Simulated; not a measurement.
Rows from a G0W0 calculation on GeH (chair monolayer) (G0W0 on PBE, plane waves, PAW; PAW set soft_1; 3×3×1 mesh, 351 empty bands, screening to 50 eV, PAW set soft_1 files), in eV. Spin-orbit coupling is left out.

| row | k | band | start | Σx | Σc at the solution | Vxc |
| --- | --- | --- | --- | --- | --- | --- |
| A | Γ | v1 | -4.803 | -15.914 | 1.859 | -13.902 |
| B | Γ | c2 | -1.082 | -3.205 | -2.687 | -6.048 |
| C | Γ | c1 | -3.724 | -9.629 | -3.780 | -13.944 |

**Question.** Give the quasiparticle energies and the shift of each level.

The quasiparticle equation reads E = start + Σx + Σc(E) − Vxc.

| row | E (eV) | shift (eV) |
| --- | --- | --- |
| A | -4.956 | −0.153 |
| B | -0.925 | +0.157 |
| C | -3.189 | +0.534 |

Limits: not at the basis limit; coarse mesh for a sheet; no spin-orbit coupling.

Run time: 6.4 s on 4 threads of AMD EPYC 9R45 (Zen 5), shared host (G0W0, PBE, GeH, 4 atoms, k-mesh 3×3×1, cutoff 420 eV, 351 empty bands, screening cutoff 50 eV, contour deformation).

[Runs of the session that timed out or met a known fault of the program may be left out.]

[Cells called generated may have been cut or substituted from an entry of the Crystallography Open Database or the Materials Project.]

[Hosts, paths, dates, database ids (printed as entryN), source tags and the programs' standing remarks are cut or masked in the printed files.]
